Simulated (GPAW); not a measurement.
# A GW run on AlN (honeycomb monolayer) in GPAW, with inputs changed

Aim: change inputs of a GW run on AlN (honeycomb monolayer) and see what moves.

Method: LDA and many-body steps on it, plane waves, in GPAW 26.7.0.

**1. The structure**

The cell holds 2 atoms: 1 Al and 1 N. Its edges and angles: a = 3.092 Å, b = 3.092 Å, c = 11.400 Å, α = 90.0°, β = 90.0°, γ = 120.0°. Vacuum lies along c.

Coordinates:

```
Al N
1.0
     3.09182    0.00000    0.00000
    -1.54591    2.67759    0.00000
     0.00000    0.00000   11.40000
Al N
1 1
Direct
  0.33333 0.66667 0.50000
  0.66667 0.33333 0.50000
```

The structure was relaxed with LDA. The runs that relaxed it are not among those shown.

**2. Base**

This step: GPAW 26.7.0; G0W0 on LDA, plane waves, PAW.

Now the one-shot GW correction: screening in the RPA, then the self-energy of the levels asked for.

File run.py:

```python
import json
import numpy as np
from gpaw.mpi import world
from gpaw.response.g0w0 import G0W0

gw = G0W0('full.gpw',
    filename='gw',
    kpts=[0, 9],
    bands=(2, 6),
    ecut=30,
    nbands=35,
    truncation='2D',
    integrate_gamma='sphere',
    q0_correction=True,
    frequencies={'type': 'nonlinear', 'domega0': 0.15, 'omega2': 15.0},
    eta=0.1,
    nblocksmax=True)
gw.calculate()
res = {mode: {k: v for k, v in r.items() if k != 'sigma_eskwn'}
       for mode, r in gw.all_results.items()}

if world.rank == 0:
    with open('result.json', 'w') as f:
        json.dump(res, f, default=lambda x: x.tolist())
```

The run is started by

```
$ mpirun -n 4 gpaw python run.py
```

Numbers of over 12 decimals in the logs are rounded to 6 here.

Log:

```text
Using integrator: PointIntegrator
NonLinearFrequencyDescriptor(from 0.000 to 43.686 eV, 133 points)
Nonperiodic BCs:  [False False  True]
Using integrator: PointIntegrator
NonLinearFrequencyDescriptor(from 0.000 to 43.686 eV, 133 points)
Nonperiodic BCs:  [False False  True]
Applying analytical 2D correction to W:
    Evaluating Gamma point contribution to W on a 13x13x1 grid
  ___  _ _ _
 |   || | | |
 | | || | | |
 |__ ||_____|
 |___|

BZ k-points: Symmetries present (total): 12

  [... matrices ...]
144 k-points: 12 x 12 x 1 Monkhorst-Pack grid + [1/24,1/24,0.000000]
19 k-points in the irreducible part of the Brillouin zone
       k-points in crystal coordinates                weights
   0:    -0.00000000   -0.00000000    0.00000000          1/144
   1:     0.08333333   -0.00000000    0.00000000          6/144
   2:     0.16666667   -0.08333333    0.00000000          6/144
   3:     0.16666667   -0.00000000    0.00000000          6/144
   4:     0.25000000   -0.08333333    0.00000000         12/144
   5:     0.25000000   -0.00000000    0.00000000          6/144
   6:     0.33333333   -0.16666667    0.00000000          6/144
   7:     0.33333333   -0.08333333    0.00000000         12/144
   8:     0.33333333   -0.00000000    0.00000000          6/144
   9:     0.33333333    0.33333333    0.00000000          2/144
          ...
  18:     0.50000000    0.50000000    0.00000000          3/144

Distributing spins, k-points and bands (1 x 2 x 4) over 1 process
Number of blocks: 4

Quasi particle states:
k-points (IBZ indices): [0, 9]
Band range: (2, 6)
  [... matrices ...]
Computational parameters:
Plane wave cut-off: 30 eV
Number of bands: 35
Coulomb cutoff: 2D
Broadening: 0.1 eV

fxc modes: GW
Kernel: RPA
Using full-frequency real axis integration
Summing all q:

Calculating screened Coulomb potential
2D Coulomb truncation
NonLinearFrequencyDescriptor(from 0.000 to 43.686 eV, 133 points)
Removing empty qpoint cache files...

Calculating chi0 body with:
    Ground state adapter containing:
    Number of spins: 1
    Number of kpoints: 144
    Number of irreducible kpoints: 19
    Number of completely occupied states: 4
    Number of partially occupied states: 4
    Occupied states memory: 1.38427734375 M / cpu

    Linear response parametrization:
    q_c: [-2.0816681711721685e-17, -2.0816681711721685e-17, 0.0]
    Number of frequency points: 133
    Planewave cutoff: 30.0
    Number of bands: 35
    Number of planewaves: 41
    Broadening (eta): 0.1
    comm.size: 4
    kncomm.size: 1
    blockcomm.size: 4

    Memory estimate of potentially large arrays:
        chi0_wGG: 0.852863 M / cpu
Integrating chi0 body.

Symmetries of q_c:
    Direct symmetries (Uq -> q): 12
    Indirect symmetries (TUq -> q): 12
In total 24 allowed symmetries.

  [... matrices ...]
19 groups of equivalent kpoints. 86.805556% reduction.

Integral kind: spectral function
Integrating chi0 head and wings.

Symmetries of q_c:
    Direct symmetries (Uq -> q): 12
    Indirect symmetries (TUq -> q): 12
In total 24 allowed symmetries.

  [... matrices ...]
19 groups of equivalent kpoints. 86.805556% reduction.

Integral kind: spectral function wings

Calculating chi0 body with:
    Ground state adapter containing:
    Number of spins: 1
    Number of kpoints: 144
    Number of irreducible kpoints: 19
    Number of completely occupied states: 4
    Number of partially occupied states: 4
[... the further q-points ...]

Results:
f:      Occupation numbers
eps:     KS-eigenvalues [eV]
vxc:     KS vxc [eV]
exx:     Exact exchange [eV]
sigma:   Self-energies [eV]
dsigma:  Self-energy derivatives
Z:       Renormalization factors
qp:      QP-energies [eV]

k-point 0 (0): (-0.000, -0.000, 0.000)                GW
band       f     eps     vxc     exx   sigma  dsigma       Z      qp
                                                                   GW
   2   1.000  -3.803 -18.117 -22.237   3.159  -0.269   0.788  -4.560
   3   1.000  -3.803 -18.117 -22.237   3.159  -0.269   0.788  -4.560
   4   0.000  -0.107  -7.770  -4.256  -1.959  -0.160   0.862   1.233
   5   0.000   2.251  -5.544  -2.887  -1.319  -0.142   0.876   3.422

k-point 1 (9): (0.333, 0.333, 0.000)                GW
band       f     eps     vxc     exx   sigma  dsigma       Z      qp
                                                                   GW
   2   1.000  -6.821 -15.399 -20.466   3.522  -0.348   0.742  -7.967
   3   1.000  -3.110 -15.827 -19.540   2.628  -0.270   0.788  -3.965
   4   0.000   2.942  -8.937  -4.078  -2.590  -0.214   0.824   4.810
   5   0.000   5.105 -10.606  -5.198  -2.802  -0.287   0.777   7.130
```

Elapsed: 59 s, on 4 MPI ranks of Arm Neoverse V2, shared host; peak memory 1.7 GiB; 3.9 min of CPU time.

Numbers from this step:

| Quantity | Value |
| --- | --- |
| G0W0 gap on the points computed | 5.199 eV |
| least direct G0W0 gap on the computed points | 5.793 eV |
| Z at the valence top | 0.7876 |
| Z at the conduction bottom | 0.8617 |
| starting gap on the mesh | 3.003 eV |
| k of the valence top | 0.3333, 0.3333, 0 |
| k of the conduction bottom | 0, 0, 0 |

The gap on the mesh goes from 3.00 eV to 5.20 eV, a correction of +2.20 eV.

**3. No empty band in the sums**

Changes to run.py since step 2:

```diff
@@ -9,4 +9,4 @@
     bands=(2, 6),
-    ecut=30,
-    nbands=35,
+    ecut=40,
+    nbands=4,
     truncation='2D',
```

The run is started by

```
$ mpirun -n 4 gpaw python run.py
```

Log:

```text
Using integrator: PointIntegrator
NonLinearFrequencyDescriptor(from 0.000 to 13.625 eV, 67 points)
Nonperiodic BCs:  [False False  True]
Using integrator: PointIntegrator
NonLinearFrequencyDescriptor(from 0.000 to 13.625 eV, 67 points)
Nonperiodic BCs:  [False False  True]
Applying analytical 2D correction to W:
    Evaluating Gamma point contribution to W on a 13x13x1 grid
  ___  _ _ _
 |   || | | |
 | | || | | |
 |__ ||_____|
 |___|

BZ k-points: Symmetries present (total): 12

  [... matrices ...]
144 k-points: 12 x 12 x 1 Monkhorst-Pack grid + [1/24,1/24,0.000000]
19 k-points in the irreducible part of the Brillouin zone
       k-points in crystal coordinates                weights
   0:    -0.00000000   -0.00000000    0.00000000          1/144
   1:     0.08333333   -0.00000000    0.00000000          6/144
   2:     0.16666667   -0.08333333    0.00000000          6/144
[...]
9:     0.33333333    0.33333333    0.00000000          2/144
          ...
  18:     0.50000000    0.50000000    0.00000000          3/144

Distributing spins, k-points and bands (1 x 2 x 4) over 1 process
Number of blocks: 4

Quasi particle states:
k-points (IBZ indices): [0, 9]
Band range: (2, 6)
  [... matrices ...]
Computational parameters:
Plane wave cut-off: 40 eV
Number of bands: 4
Coulomb cutoff: 2D
Broadening: 0.1 eV

fxc modes: GW
Kernel: RPA
Using full-frequency real axis integration
Summing all q:

Calculating screened Coulomb potential
2D Coulomb truncation
NonLinearFrequencyDescriptor(from 0.000 to 13.625 eV, 67 points)
Removing empty qpoint cache files...

Calculating chi0 body with:
    Ground state adapter containing:
    Number of spins: 1
    Number of kpoints: 144
    Number of irreducible kpoints: 19
    Number of completely occupied states: 4
[...]
q_c: [-2.0816681711721685e-17, -2.0816681711721685e-17, 0.0]
    Number of frequency points: 67
    Planewave cutoff: 40.0
    Number of bands: 4
    Number of planewaves: 65
    Broadening (eta): 0.1
    comm.size: 4
    kncomm.size: 1
    blockcomm.size: 4

    Memory estimate of potentially large arrays:
        chi0_wGG: 1.079845 M / cpu
Integrating chi0 body.

Symmetries of q_c:
    Direct symmetries (Uq -> q): 12
    Indirect symmetries (TUq -> q): 12
In total 24 allowed symmetries.

  [... matrices ...]
19 groups of equivalent kpoints. 86.805556% reduction.

Integral kind: spectral function
Integrating chi0 head and wings.

Symmetries of q_c:
    Direct symmetries (Uq -> q): 12
    Indirect symmetries (TUq -> q): 12
In total 24 allowed symmetries.

  [... matrices ...]
19 groups of equivalent kpoints. 86.805556% reduction.

Integral kind: spectral function wings

Calculating chi0 body with:
    Ground state adapter containing:
    Number of spins: 1
    Number of kpoints: 144
    Number of irreducible kpoints: 19
    Number of completely occupied states: 4
    Number of partially occupied states: 4
[... the further q-points ...]

Results:
f:      Occupation numbers
eps:     KS-eigenvalues [eV]
vxc:     KS vxc [eV]
exx:     Exact exchange [eV]
sigma:   Self-energies [eV]
dsigma:  Self-energy derivatives
Z:       Renormalization factors
qp:      QP-energies [eV]

k-point 0 (0): (-0.000, -0.000, 0.000)                GW
band       f     eps     vxc     exx   sigma  dsigma       Z      qp
                                                                   GW
   2   1.000  -3.803 -18.117 -22.237   0.000   0.000   1.000  -7.923
   3   1.000  -3.803 -18.117 -22.237   0.000   0.000   1.000  -7.923
   4   0.000  -0.107  -7.770  -4.256   0.000   0.000   1.000   3.408
[...]
k-point 1 (9): (0.333, 0.333, 0.000)                GW
band       f     eps     vxc     exx   sigma  dsigma       Z      qp
                                                                   GW
[...]
4   0.000   2.942  -8.937  -4.078   0.000   0.000   1.000   7.801
   5   0.000   5.105 -10.606  -5.198   0.000   0.000   1.000  10.513
```

Run time: 26 s. Hardware: 4 MPI ranks; peak memory 1.4 GiB; 1.7 min of CPU time.

The run ended normally, though the input holds a fault or crude settings.

The fault put into this input: no empty band in the sums. It printed a gap of 10.23 eV, an artefact of the input.

**4. Side by side**

Times are wall times on 4 MPI ranks of Arm Neoverse V2, shared host, good to a factor of about two.

| run | mesh | bands | screening cutoff (eV) | DFT gap (eV) | gap on the mesh (eV) | direct (eV) | time |
| --- | --- | --- | --- | --- | --- | --- | --- |
| base | 12×12×1 | 35 | 30 | 3.003 | 5.199 | 5.793 | 59 s |

**5. Summary of results**

```
base         : 5.199 eV
known limits : not at the basis limit
```

**Reading.** Bands and cutoff are finite, so the gap is not at the basis limit. The miss can reach some tenths of an eV and take either sign; the mesh is an error of its own. These stock PAW sets were not made for GW. In the G0W0 run levels were corrected at 2 k points alone, so a gap called «on the mesh» is the least over those, and an edge elsewhere would be missed. Mesh or cutoff lie under what a gap needs, so these runs test behaviour and cost; their gaps are not to be quoted.

[Paths, hosts, dates, memory and timing lines, banners, echoed tables and standing remarks are left out of the program output.]

[Logs are printed without paths, hosts, clocks, repeated set-up lines and the standing remarks that a program may print on its own settings, such as how far it seeks lower states.]

[Runs of the session that timed out or met a known fault of the program may be left out.]

[Hosts, paths, dates, database ids (printed as entryN), source tags and the programs' standing remarks are cut or masked in the printed files.]
